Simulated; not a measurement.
# Gaps and decay in ZnCl2/SnS2 stacks, part 2 of 4

Aim: gap, minibands and decay constants of ZnCl2/SnS2 superlattices of several periods. The crystals are ZnCl2 1T layers and SnS2 1T layers, on a common net of side 3.68 Å (+2.2 % and +0.0 % against typed lattice constants near PBE's). Layer spacings come from each crystal relaxed along the normal on that net, and the joins take the mean spacing. The stacks are then relaxed. The first steps treat the bulk crystals alone.

PBE+D3(BJ) DFT, plane waves, PAW files (the session's first sound run).

So far, gap on path (eV): step 3 (the bulk crystal and its band edges, strain 0.0222, crystal …) 3.86.

### 4. Relaxing along the normal, strain 0, crystal SnS2 1T layers

This step: PBE+D3(BJ) DFT, plane waves, PAW files.

System of this step: SnS2. Symmetry: P-3m1, No. 164, trigonal system. Conventional cell: a = 3.680 Å, b = 3.680 Å, c = 5.900 Å, α = 90.00°, β = 90.00°, γ = 120.00°. Nearest to S lie 3 Sn at 2.59 Å. Nearest to Sn lie 6 S at 2.59 Å. Farther neighbours and most contacts between anions are not listed.

The crystal is held to the common net and relaxed along the normal.

Input file input.yaml:

```yaml
crystal:
  lattice:
    - [3.68, 0.0, 0.0]
    - [-1.84, 3.1869734859, 0.0]
    - [0.0, 0.0, 5.9]
  atoms:
    - { symbol: S, position: [0.3333333333, 0.6666666667, 0.0] }
    - { symbol: Sn, position: [0.0, 0.0, 0.2508474576] }
    - { symbol: S, position: [0.6666666667, 0.3333333333, 0.5016949153] }
kpoints:
  mp_grid: { grid: [8, 8, 4] }
scf:
  occupations: { method: fixed }
  max_iter: 120
hamiltonian:
  xc: pbe
  dispersion: d3bj
output: {}
relax:
  f_tol: 0.01
  max_steps: 40
  cell: { fix: [a, b, angles] }
```

Started as:

```sh
$ dft run input.yaml --threads 4 --pin off --max-ram 8192MiB --backend cpu --events-out ev --progress --plain --runs-dir out
```

Numbers of over 12 decimals in the logs are rounded to 6 here.

The log of the run:

```text
[...]
Crystal: 3 atoms, lattice volume = 69.196 Å³
Basis set: ecut = 420 eV, 1387 PW (Γ), exchange–correlation on 50×50×80 points (8 copies of the dense FFT grid, shifted against one another)
Bands: 17, of which v1, the nominal top of the filled ones, is band 13 counted from 1 (12 counted from 0)
Symmetry: 12 space group operations
[...]
k-points: 35 of 256
[...]
SCF iter   1: F=—  HF=-7830.396984 eV  |F-HF|=—  |Δ(HF+E_count)|=         —  Δρ=1.11e-3  dr2=4.86e-4  ethr=1.77e-3  ⟨swp⟩=5.0  Hψ=2793  notcnv=0  defer=66
[...]
SCF iter   7: F=-7830.396662 eV  HF=-7830.396662 eV  |F-HF|=2.16e-8  |Δ(HF+E_count)|=   6.78e-8  Δρ=5.78e-6  dr2=2.36e-8  ethr=3.85e-10  ⟨swp⟩=4.5  Hψ=1967  notcnv=0
SCF 1 converged in 7 iterations: F = -7830.396662 eV  dr2 = 2.36e-8
[...]
relax step   1: F+E_penalty+E_count = -7830.39666153 eV  Δ(F+E_penalty+E_count) = +0.000e0 eV  max|allowed force component| = 2.913e-2 eV/Å  Δτ_max = 0.0000 Å  P = -0.692 GPa  Ω = 69.196 Å³  fix = [a, b, alpha, beta, gamma]  reactions: a -0.706, b -0.706 GPa  (7 SCF iters, dr2 threshold 1.00e-7 eV, accepted)
Crystal: 3 atoms, lattice volume = 68.386 Å³
Basis set: ecut = 420 eV, 1363 PW (Γ), exchange–correlation on 50×50×80 points (8 copies of the dense FFT grid, shifted against one another)
[...]
SCF iter   5: F=-7830.398607 eV  HF=-7830.398607 eV  |F-HF|=4.03e-8  |Δ(HF+E_count)|=   2.11e-7  Δρ=5.37e-6  dr2=2.68e-8  ethr=1.15e-9  ⟨swp⟩=5.0  Hψ=2023  notcnv=0
SCF 2 converged in 5 iterations: F = -7830.398607 eV  dr2 = 2.68e-8
relax step   2: F+E_penalty+E_count = -7830.39860715 eV  Δ(F+E_penalty+E_count) = -1.946e-3 eV  max|allowed force component| = 2.620e-2 eV/Å  Δτ_max = 0.0107 Å  P = -0.298 GPa  Ω = 68.386 Å³  energy of the carried Pulay correction = +2.074e-4 eV  fix = [a, b, alpha, beta, gamma]  reactions: a -0.432, b -0.432 GPa  (5 SCF iters, dr2 threshold 3.00e-7 eV, accepted)
Crystal: 3 atoms, lattice volume = 67.752 Å³
Basis set: ecut = 420 eV, 1339 PW (Γ), exchange–correlation on 50×50×80 points (8 copies of the dense FFT grid, shifted against one another)
[...]
SCF iter   5: F=-7830.399047 eV  HF=-7830.399047 eV  |F-HF|=2.86e-8  |Δ(HF+E_count)|=   5.33e-7  Δρ=4.31e-6  dr2=1.57e-8  ethr=1.65e-10  ⟨swp⟩=5.2  Hψ=2142  notcnv=0
SCF 3 converged in 5 iterations: F = -7830.399047 eV  dr2 = 1.57e-8
relax step   3: F+E_penalty+E_count = -7830.39904667 eV  Δ(F+E_penalty+E_count) = -4.395e-4 eV  max|allowed force component| = 1.788e-2 eV/Å  Δτ_max = 0.0165 Å  P = -0.301 GPa  Ω = 67.752 Å³  energy of the carried Pulay correction = +3.713e-4 eV  fix = [a, b, alpha, beta, gamma]  reactions: a -0.433, b -0.433 GPa  (5 SCF iters, dr2 threshold 4.29e-8 eV, accepted)
[...]
relax step   4: F+E_penalty+E_count = -7830.39906914 eV  Δ(F+E_penalty+E_count) = -2.246e-5 eV  max|allowed force component| = 1.840e-4 eV/Å  Δτ_max = 0.0051 Å  P = -0.280 GPa  Ω = 67.927 Å³  energy of the carried Pulay correction = +3.260e-4 eV  fix = [a, b, alpha, beta, gamma]  reactions: a -0.419, b -0.419 GPa  (5 SCF iters, dr2 threshold 2.00e-8 eV, accepted)
[...]
SCF iter   1: F=—  HF=-7830.398746 eV  |F-HF|=—  |Δ(HF+E_count)|=         —  Δρ=1.85e-5  dr2=3.21e-8  ethr=3.02e-7  ⟨swp⟩=3.4  Hψ=4474  notcnv=0  defer=70
eigensolver tolerance schedule: the retry pair's looser diagonalisation over-reported the residual by 2442.21 of it (diagonalisation noise at 0.31 of the residual, at the tolerance the schedule requests for it); recorded, not acted on — ethr = c·dr2/N_el stays at c = 1.0e-1
[...]
SCF iter   2: F=—  HF=-7830.398788 eV  |F-HF|=—  |Δ(HF+E_count)|=   4.26e-5  Δρ=9.62e-6  dr2=8.87e-9  ethr=1.24e-10  ⟨swp⟩=2.5  Hψ=1113  notcnv=0  defer=65
[...]
SCF iter   5: F=-7830.398788 eV  HF=-7830.398788 eV  |F-HF|=7.28e-12  |Δ(HF+E_count)|=  5.82e-11  Δρ=8.20e-8  dr2=8.59e-12  ethr=1.00e-12  ⟨swp⟩=6.2  Hψ=2610  notcnv=0
SCF 5 converged in 5 iterations: F = -7830.398788 eV  dr2 = 8.59e-12
relax step   5: F+E_penalty+E_count = -7830.39878826 eV  Δ(F+E_penalty+E_count) = +2.809e-4 eV  max|allowed force component| = 3.220e-4 eV/Å  Δτ_max = 0.0000 Å  P = -0.281 GPa  Ω = 67.927 Å³  fix = [a, b, alpha, beta, gamma]  reactions: a -0.418, b -0.418 GPa  stress off target by 4.72e-3 GPa on what of the cell is left free  SCF on the basis re-selected at this cell (its energy is not comparable with the rows above)  (5 SCF iters)
[...]
SCF converged after 5 iterations
Free energy (F): -7830.398788 eV
[...]
Internal energy: -7830.398788 eV  (E = F + TS)
E sigma→0 (E₀):  -7830.398788 eV
Fermi energy:    6.668252 eV
[...]
--- Forces (eV/Å), atoms counted from 1 ---
  atom   1  S     -0.00000000     0.00000000    -0.00032202
  atom   2  Sn     0.00000000    -0.00000000     0.00000000
  atom   3  S     -0.00000000     0.00000000     0.00032202
  max |Σ_I F_I| component: 1.85e-17 eV/Å
--- Stress (GPa, compression-positive) ---
       -0.418417      -0.000000       0.000000
        0.000000      -0.418417       0.000000
        0.000000       0.000000      -0.004722
  P = ⅓ Tr σ = -0.2805 GPa (-2.805 kbar)
--- Relaxed structure (4 steps of the walk, 4 accepted, 1 SCFs on fresh bases) ---
[...]
cell:  # Å, volume = 67.9273 Å³
    - [3.680000, 0, 0]
    - [-1.840000, 3.186973, 0]
    - [0, 0, 5.791856]
  atoms:
    - { symbol: S, position: [0.333333, 0.666667, -0.00373582] }
    - { symbol: Sn, position: [0, 0, 0.250847] }
    - { symbol: S, position: [0.666667, 0.333333, 0.505431] }
```

Run time: 2.4 s. Hardware: 4 threads of Arm Neoverse V2, shared host; peak memory 0.38 GiB.

Relaxation path:

| step | energy less that of the first step (eV) | largest force component (eV/Å) | pressure (GPa) | volume (Å³) |
| --- | --- | --- | --- | --- |
| 1 | 0.0000 | 0.0291 | -0.69 | 69.20 |
| 2 | -0.0019 | 0.0262 | -0.30 | 68.39 |
| 3 | -0.0024 | 0.0179 | -0.30 | 67.75 |
| 4 | -0.0024 | 0.0002 | -0.28 | 67.93 |
| 5* | -0.0021 | 0.0003 | -0.28 | 67.93 |

Relaxation steps marked * repeat the geometry before them on a plane-wave basis chosen anew for their cell, so energy and pressure can jump there.

The run keeps the 12 symmetry operations that it works with, so distortions that break them were not tested.

| conventional cell, symmetrised | before | after | change |
| --- | --- | --- | --- |
| a (Å) | 3.680 | 3.680 | -0.0 % |
| b (Å) | 3.680 | 3.680 | -0.0 % |
| c (Å) | 5.900 | 5.792 | -1.8 % |
| volume (Å³/atom) | 23.07 | 22.64 | -1.8 % |

The atoms that moved most (Å, as changes of fractional coordinates times the final cell):

| atom | dx | dy | dz | length |
| --- | --- | --- | --- | --- |
| S3 | 0.000 | 0.000 | 0.022 | 0.022 |
| S1 | 0.000 | 0.000 | -0.022 | 0.022 |

The relaxed structure:

```cif
data_structure
_symmetry_space_group_name_H-M 'P 1'
_symmetry_Int_Tables_number 1
_cell_length_a 3.6800
_cell_length_b 3.6800
_cell_length_c 5.7919
_cell_angle_alpha 90.000
_cell_angle_beta 90.000
_cell_angle_gamma 120.000
_cell_volume 67.93
loop_
_atom_site_label
_atom_site_type_symbol
_atom_site_fract_x
_atom_site_fract_y
_atom_site_fract_z
_atom_site_occupancy
S1 S 0.33333 0.66667 0.99626 1
Sn2 Sn 0.00000 0.00000 0.25085 1
S3 S 0.66667 0.33333 0.50543 1
```

Numbers from this step:

```yaml
free_energy: -7830.3988 eV
fermi_energy: 6.668 eV
pressure: -0.2805 GPa
```

The relaxation ends with a largest force component of 3.2e-4 eV/Å.

### 5. Band edges, strain 0, crystal SnS2 1T layers

This step: PBE DFT, plane waves, PAW files.

The band edges of the next crystal.

Input file input.yaml:

```yaml
crystal:
  lattice:
    - [3.68, 0.0, 0.0]
    - [-1.84, 3.1869734859, 0.0]
    - [0.0, 0.0, 5.7918563049]
  atoms:
    - { symbol: S, position: [0.3333333333, 0.6666666667, -0.0037358162] }
    - { symbol: Sn, position: [0.0, 0.0, 0.2508474576] }
    - { symbol: S, position: [0.6666666667, 0.3333333333, 0.5054307314] }
kpoints:
  mp_grid: { grid: [8, 8, 4] }
  band_path: { path: [VBM, CBM], npoints: 24 }
scf:
  occupations: { method: fixed }
  max_iter: 120
hamiltonian:
  xc: pbe
output:
  eigenvalues: true
checkpoint:
  write: SnS2.run
  compress: false
  write_wavefunctions: false
```

The log of the run:

```text
[...]
Crystal: 3 atoms, lattice volume = 67.927 Å³
Basis set: ecut = 420 eV, 1339 PW (Γ)
Bands: 17, of which v1, the nominal top of the filled ones, is band 13 counted from 1 (12 counted from 0)
Symmetry: 12 space group operations
[...]
k-points: 35 of 256
[...]
SCF iter   1: F=—  HF=-7829.417965 eV  |F-HF|=—  |Δ(HF+E_count)|=         —  Δρ=1.11e-3  dr2=5.29e-4  ethr=1.77e-3  ⟨swp⟩=5.0  Hψ=2789  notcnv=0  defer=66
[...]
SCF iter   7: F=-7829.417480 eV  HF=-7829.417480 eV  |F-HF|=1.89e-8  |Δ(HF+E_count)|=   9.59e-8  Δρ=5.46e-6  dr2=2.12e-8  ethr=3.85e-10  ⟨swp⟩=6.1  Hψ=2521  notcnv=0
SCF 1 converged in 7 iterations: F = -7829.417480 eV  dr2 = 2.12e-8
[...]
SCF converged after 7 iterations
Free energy (F): -7829.417480 eV
[...]
Internal energy: -7829.417480 eV  (E = F + TS)
E sigma→0 (E₀):  -7829.417480 eV
Fermi energy:    6.668282 eV
[...]
--- Band table (eV; the first three rows and the last of 35) ---
  k-point 0: bands = [... 9 lower, 5.8788, 6.1131, 6.1131, 6.6683, 8.2936, 10.1060, 11.9021, 11.9021]
  k-point 1: bands = [... 9 lower, 5.8125, 5.8125, 6.2100, 6.2100, 9.0439, 10.1510, 11.7426, 11.7426]
  k-point 2: bands = [... 9 lower, 5.7696, 5.7696, 6.2844, 6.2844, 9.5311, 10.1822, 11.5945, 11.5945]
  k-point 34: bands = [... 9 lower, 2.6547, 3.3571, 6.1832, 6.2942, 9.3701, 11.8561, 11.9862, 13.3297]
```

The job ended after 2.2 s (4 threads; peak memory 0.34 GiB; 7.7 s of CPU time).

Numbers from this step:

```
free energy         : -7829.4175 eV
gap on the k-mesh   : 1.287 eV
gap on path         : 1.191 eV, by band count; negative where bands overlap
edge places on path : 0, 0.9620 1/A along the path
```

The electronic bands at the labelled points (eV, zero at the Fermi level (highest filled level under fixed occupations); v1 is the highest filled band, c1 the lowest empty one):

| point | v4 | v3 | v2 | v1 | c1 | c2 | c3 | c4 |
| --- | --- | --- | --- | --- | --- | --- | --- | --- |
| VBM | -1.19 | -0.58 | -0.51 | 0.01 | 2.04 | 3.78 | 5.04 | 5.36 |
| halfway | -2.33 | -1.60 | -0.68 | -0.31 | 2.26 | 4.72 | 5.88 | 6.30 |
| CBM | -2.50 | -2.15 | -0.89 | -0.71 | 1.20 | 4.54 | 6.15 | 6.42 |

The electronic bands as a text plot (rows in eV, shown from -7.0 to 5.3 only; labels by their first letter):

```
    5.1 |++++++++++++++++++++++
    4.6 |               +++++++++++++++++++++++++++++++++++++++++
    4.1 |    +++++++++++
    3.5 |++++
    3.0 |
    2.5 |        +++++++++++++++++++++
    2.0 |++++++++                     +++++++
    1.5 |                                    +++++++++++++++++
    1.0 |                                                     +++
    0.5 |
   -0.1 |*****************************
   -0.6 |********************************************************
   -1.1 |********         *******            ********************
   -1.6 |*****************       ********
   -2.1 |             ****************   ************************
   -2.6 |                    ****     ***************************
   -3.1 |                        ************
   -3.7 |                                    *******
   -4.2 |                                           **********
   -4.7 |                                                     ***
   -5.2 |
   -5.7 |**********************************
   -6.2 |                                  *********
   -6.7 |                                           *************
         V                                                      C
```

The searched edges give 1.19 eV, under the 1.29 eV of the mesh, which misses an edge.

### 6. Relaxing the interfaces, stack ZnCl2 12 / SnS2 6, atomic layers of each crystal 12×6

This step: PBE+D3(BJ) DFT, plane waves, PAW files.

System of this step: ZnCl2 (12) / SnS2 (6). The cell holds 18 atoms: 8 Cl, 4 Zn, 4 S and 2 Sn. Cell: a = 3.680 Å, b = 3.680 Å, c = 34.392 Å, α = 90.0°, β = 90.0°, γ = 120.0°. Regions: 0: ZnCl2, 12 atoms (8 Cl and 4 Zn); 1: SnS2, 6 atoms (4 S and 2 Sn). The structure's axis is c.

The stack is relaxed at a fixed cell, since the spacings at the joins were only estimated. The total length stays as laid.

Input file input.yaml:

```yaml
crystal:
  lattice:
    - [3.68, 0.0, 0.0]
    - [-1.84, 3.1869734859, 0.0]
    - [0.0, 0.0, 34.3919046282]
  atoms:
    - { symbol: Cl, position: [0.3333333333, 0.6666666667, 0.0] }
    - { symbol: Zn, position: [0.0, 0.0, 0.0384553789] }
    - { symbol: Cl, position: [0.6666666667, 0.3333333333, 0.0769107578] }
    - { symbol: Cl, position: [0.3333333333, 0.6666666667, 0.1657962264] }
    - { symbol: Zn, position: [0.0, 0.0, 0.2042516053] }
    - { symbol: Cl, position: [0.6666666667, 0.3333333333, 0.2427069842] }
    - { symbol: Cl, position: [0.3333333333, 0.6666666667, 0.3315924527] }
    - { symbol: Zn, position: [0.0, 0.0, 0.3700478316] }
    - { symbol: Cl, position: [0.6666666667, 0.3333333333, 0.4085032105] }
    - { symbol: Cl, position: [0.3333333333, 0.6666666667, 0.4973886791] }
    - { symbol: Zn, position: [0.0, 0.0, 0.535844058] }
    - { symbol: Cl, position: [0.6666666667, 0.3333333333, 0.5742994369] }
    - { symbol: S, position: [0.3333333333, 0.6666666667, 0.6600722001] }
    - { symbol: Sn, position: [0.0, 0.0, 0.7029459448] }
    - { symbol: S, position: [0.6666666667, 0.3333333333, 0.7458196895] }
    - { symbol: S, position: [0.3333333333, 0.6666666667, 0.8284797474] }
    - { symbol: Sn, position: [0.0, 0.0, 0.8713534921] }
    - { symbol: S, position: [0.6666666667, 0.3333333333, 0.9142272368] }
kpoints:
  mp_grid: { grid: [8, 8, 2] }
scf:
  occupations: { method: fixed }
  max_iter: 120
hamiltonian:
  xc: pbe
  dispersion: d3bj
output:
  eigenvalues: false
  forces: true
relax:
  f_tol: 0.02
  max_steps: 40
```

The log of the run:

```text
settings of this run that can trade accuracy for cost: output.eigenvalues: false. Do not mix this run's numbers with those of runs without the same settings; the input reference describes each key
[...]
Crystal: 18 atoms, lattice volume = 403.350 Å³
Basis set: ecut = 420 eV, 7891 PW (Γ), exchange–correlation on 50×50×480 points (8 copies of the dense FFT grid, shifted against one another)
Bands: 96, of which v1, the nominal top of the filled ones, is band 78 counted from 1 (77 counted from 0)
Symmetry: 12 space group operations
[...]
k-points: 20 of 128
[...]
SCF iter   1: F=—  HF=-37588.417469 eV  |F-HF|=—  |Δ(HF+E_count)|=         —  Δρ=1.19e-3  dr2=1.57e-2  ethr=1.77e-3  ⟨swp⟩=5.0  Hψ=6398  notcnv=0  defer=314
[...]
SCF iter   6: F=-37588.415451 eV  HF=-37588.415455 eV  |F-HF|=4.34e-6  |Δ(HF+E_count)|=   1.08e-6  Δρ=2.33e-5  dr2=4.90e-6  ethr=6.41e-9  ⟨swp⟩=4.0  Hψ=6303  notcnv=0
SCF 1 converged in 6 iterations: F = -37588.415451 eV  dr2 = 4.90e-6
[...]
relax step   1: F+E_penalty+E_count = -37588.41545067 eV  Δ(F+E_penalty+E_count) = +0.000e0 eV  max|allowed force component| = 3.520e-2 eV/Å  Δτ_max = 0.0000 Å  (6 SCF iters, dr2 threshold 1.00e-5 eV, accepted)
[...]
SCF iter   9: F=-37588.405278 eV  HF=-37588.405278 eV  |F-HF|=1.77e-8  |Δ(HF+E_count)|=   5.01e-8  Δρ=2.72e-6  dr2=6.61e-8  ethr=6.41e-11  ⟨swp⟩=5.0  Hψ=6966  notcnv=0
SCF 2 converged in 9 iterations: F = -37588.405278 eV  dr2 = 6.61e-8
relax step   2: F+E_penalty+E_count = -37588.40527824 eV  Δ(F+E_penalty+E_count) = +1.017e-2 eV  max|allowed force component| = 6.200e-2 eV/Å  Δτ_max = 0.0914 Å  (9 SCF iters, rejected (line search))
SCF iter   1: F=—  HF=-37588.474000 eV  |F-HF|=—  |Δ(HF+E_count)|=         —  Δρ=6.92e-3  dr2=3.33e-1  ethr=1.74e-3  ⟨swp⟩=4.0  Hψ=4498  notcnv=0  defer=297
[...]
SCF iter   9: F=-37588.416744 eV  HF=-37588.416744 eV  |F-HF|=1.78e-9  |Δ(HF+E_count)|=   1.05e-7  Δρ=1.38e-6  dr2=2.02e-8  ethr=6.41e-11  ⟨swp⟩=4.0  Hψ=6202  notcnv=0
SCF 3 converged in 9 iterations: F = -37588.416744 eV  dr2 = 2.02e-8
relax step   3: F+E_penalty+E_count = -37588.41674411 eV  Δ(F+E_penalty+E_count) = -1.293e-3 eV  max|allowed force component| = 1.587e-2 eV/Å  Δτ_max = 0.0445 Å  (9 SCF iters, accepted)
SCF converged after 9 iterations
Free energy (F): -37588.416744 eV
[...]
Internal energy: -37588.416744 eV  (E = F + TS)
E sigma→0 (E₀):  -37588.416744 eV
Fermi energy:    4.699498 eV
[...]
--- Forces (eV/Å), atoms counted from 1 ---
  atom   1  Cl     0.00000000     0.00000000    -0.00428771
  atom   2  Zn    -0.00000000    -0.00000000    -0.00056535
  atom   3  Cl    -0.00000000    -0.00000000     0.00410075
  atom   4  Cl     0.00000000     0.00000000     0.00265095
  atom   5  Zn     0.00000000    -0.00000000     0.00106060
  atom   6  Cl    -0.00000000    -0.00000000    -0.00917791
  atom   7  Cl     0.00000000     0.00000000     0.00917791
  atom   8  Zn    -0.00000000     0.00000000    -0.00106060
  atom   9  Cl    -0.00000000    -0.00000000    -0.00265095
  atom  10  Cl     0.00000000     0.00000000    -0.00410075
  atom  11  Zn     0.00000000     0.00000000     0.00056535
  atom  12  Cl     0.00000000    -0.00000000     0.00428771
  atom  13  S      0.00000000     0.00000000    -0.01586802
  atom  14  Sn     0.00000000    -0.00000000     0.00199747
  atom  15  S      0.00000000    -0.00000000     0.01413689
  atom  16  S      0.00000000     0.00000000    -0.01413689
  atom  17  Sn    -0.00000000     0.00000000    -0.00199747
  atom  18  S      0.00000000    -0.00000000     0.01586802
  max |Σ_I F_I| component: 3.70e-17 eV/Å
--- Relaxed structure (3 steps of the walk, 2 accepted, 0 SCFs on fresh bases) ---
  F+E_penalty+E_count = -37588.41674411 eV   max|allowed force component| = 1.587e-2 eV/Å
  atoms:
    - { symbol: Cl, position: [0.333333, 0.666667, 0.00129326] }
    - { symbol: Zn, position: [0, 0, 0.039661] }
    - { symbol: Cl, position: [0.666667, 0.333333, 0.078075] }
    - { symbol: Cl, position: [0.333333, 0.666667, 0.166350] }
    - { symbol: Zn, position: [0, 0, 0.204790] }
    - { symbol: Cl, position: [0.666667, 0.333333, 0.243239] }
    - { symbol: Cl, position: [0.333333, 0.666667, 0.331061] }
    - { symbol: Zn, position: [0, 0, 0.369510] }
    - { symbol: Cl, position: [0.666667, 0.333333, 0.407949] }
    - { symbol: Cl, position: [0.333333, 0.666667, 0.496225] }
    - { symbol: Zn, position: [0, 0, 0.534639] }
    - { symbol: Cl, position: [0.666667, 0.333333, 0.573006] }
    - { symbol: S, position: [0.333333, 0.666667, 0.660430] }
    - { symbol: Sn, position: [0, 0, 0.703243] }
    - { symbol: S, position: [0.666667, 0.333333, 0.746076] }
    - { symbol: S, position: [0.333333, 0.666667, 0.828224] }
    - { symbol: Sn, position: [0, 0, 0.871057] }
    - { symbol: S, position: [0.666667, 0.333333, 0.913869] }
[...]
```

The job ended after 26 s (4 threads; peak memory 1.5 GiB; 1.7 min of CPU time).

Step by step:

| step | energy less that of the first step (eV) | largest force component (eV/Å) |
| --- | --- | --- |
| 1 | 0.0000 | 0.0352 |
| 2 | 0.0102 | 0.0620 |
| 3 | -0.0013 | 0.0159 |

Relaxation step 2 was tried and not accepted.

Forces are held to the 12 operations that the run works with; a distortion that breaks them can't arise in this run.

The atoms that moved most (Å):

| atom | dx | dy | dz | length |
| --- | --- | --- | --- | --- |
| Cl12 | 0.000 | 0.000 | -0.044 | 0.044 |
| Cl1 | 0.000 | 0.000 | 0.044 | 0.044 |
| Zn11 | 0.000 | 0.000 | -0.041 | 0.041 |
| Zn2 | 0.000 | 0.000 | 0.041 | 0.041 |
| Cl3 | 0.000 | 0.000 | 0.040 | 0.040 |
| Cl10 | 0.000 | 0.000 | -0.040 | 0.040 |
| Cl4 | 0.000 | 0.000 | 0.019 | 0.019 |
| Cl9 | 0.000 | 0.000 | -0.019 | 0.019 |

Numbers from this step:

| Quantity | Value |
| --- | --- |
| free energy | -37588.4167 eV |
| Fermi energy | 4.699 eV |

The largest force component on a free atom ends at 0.016 eV/Å.

(Continued in part 3 of 4.)

[Logs are printed without paths, hosts, clocks, repeated set-up lines and the standing remarks that a program may print on its own settings, such as how far it seeks lower states.]

[Hosts, paths, dates, database ids (printed as entryN), source tags and the programs' standing remarks are cut or masked in the printed files.]
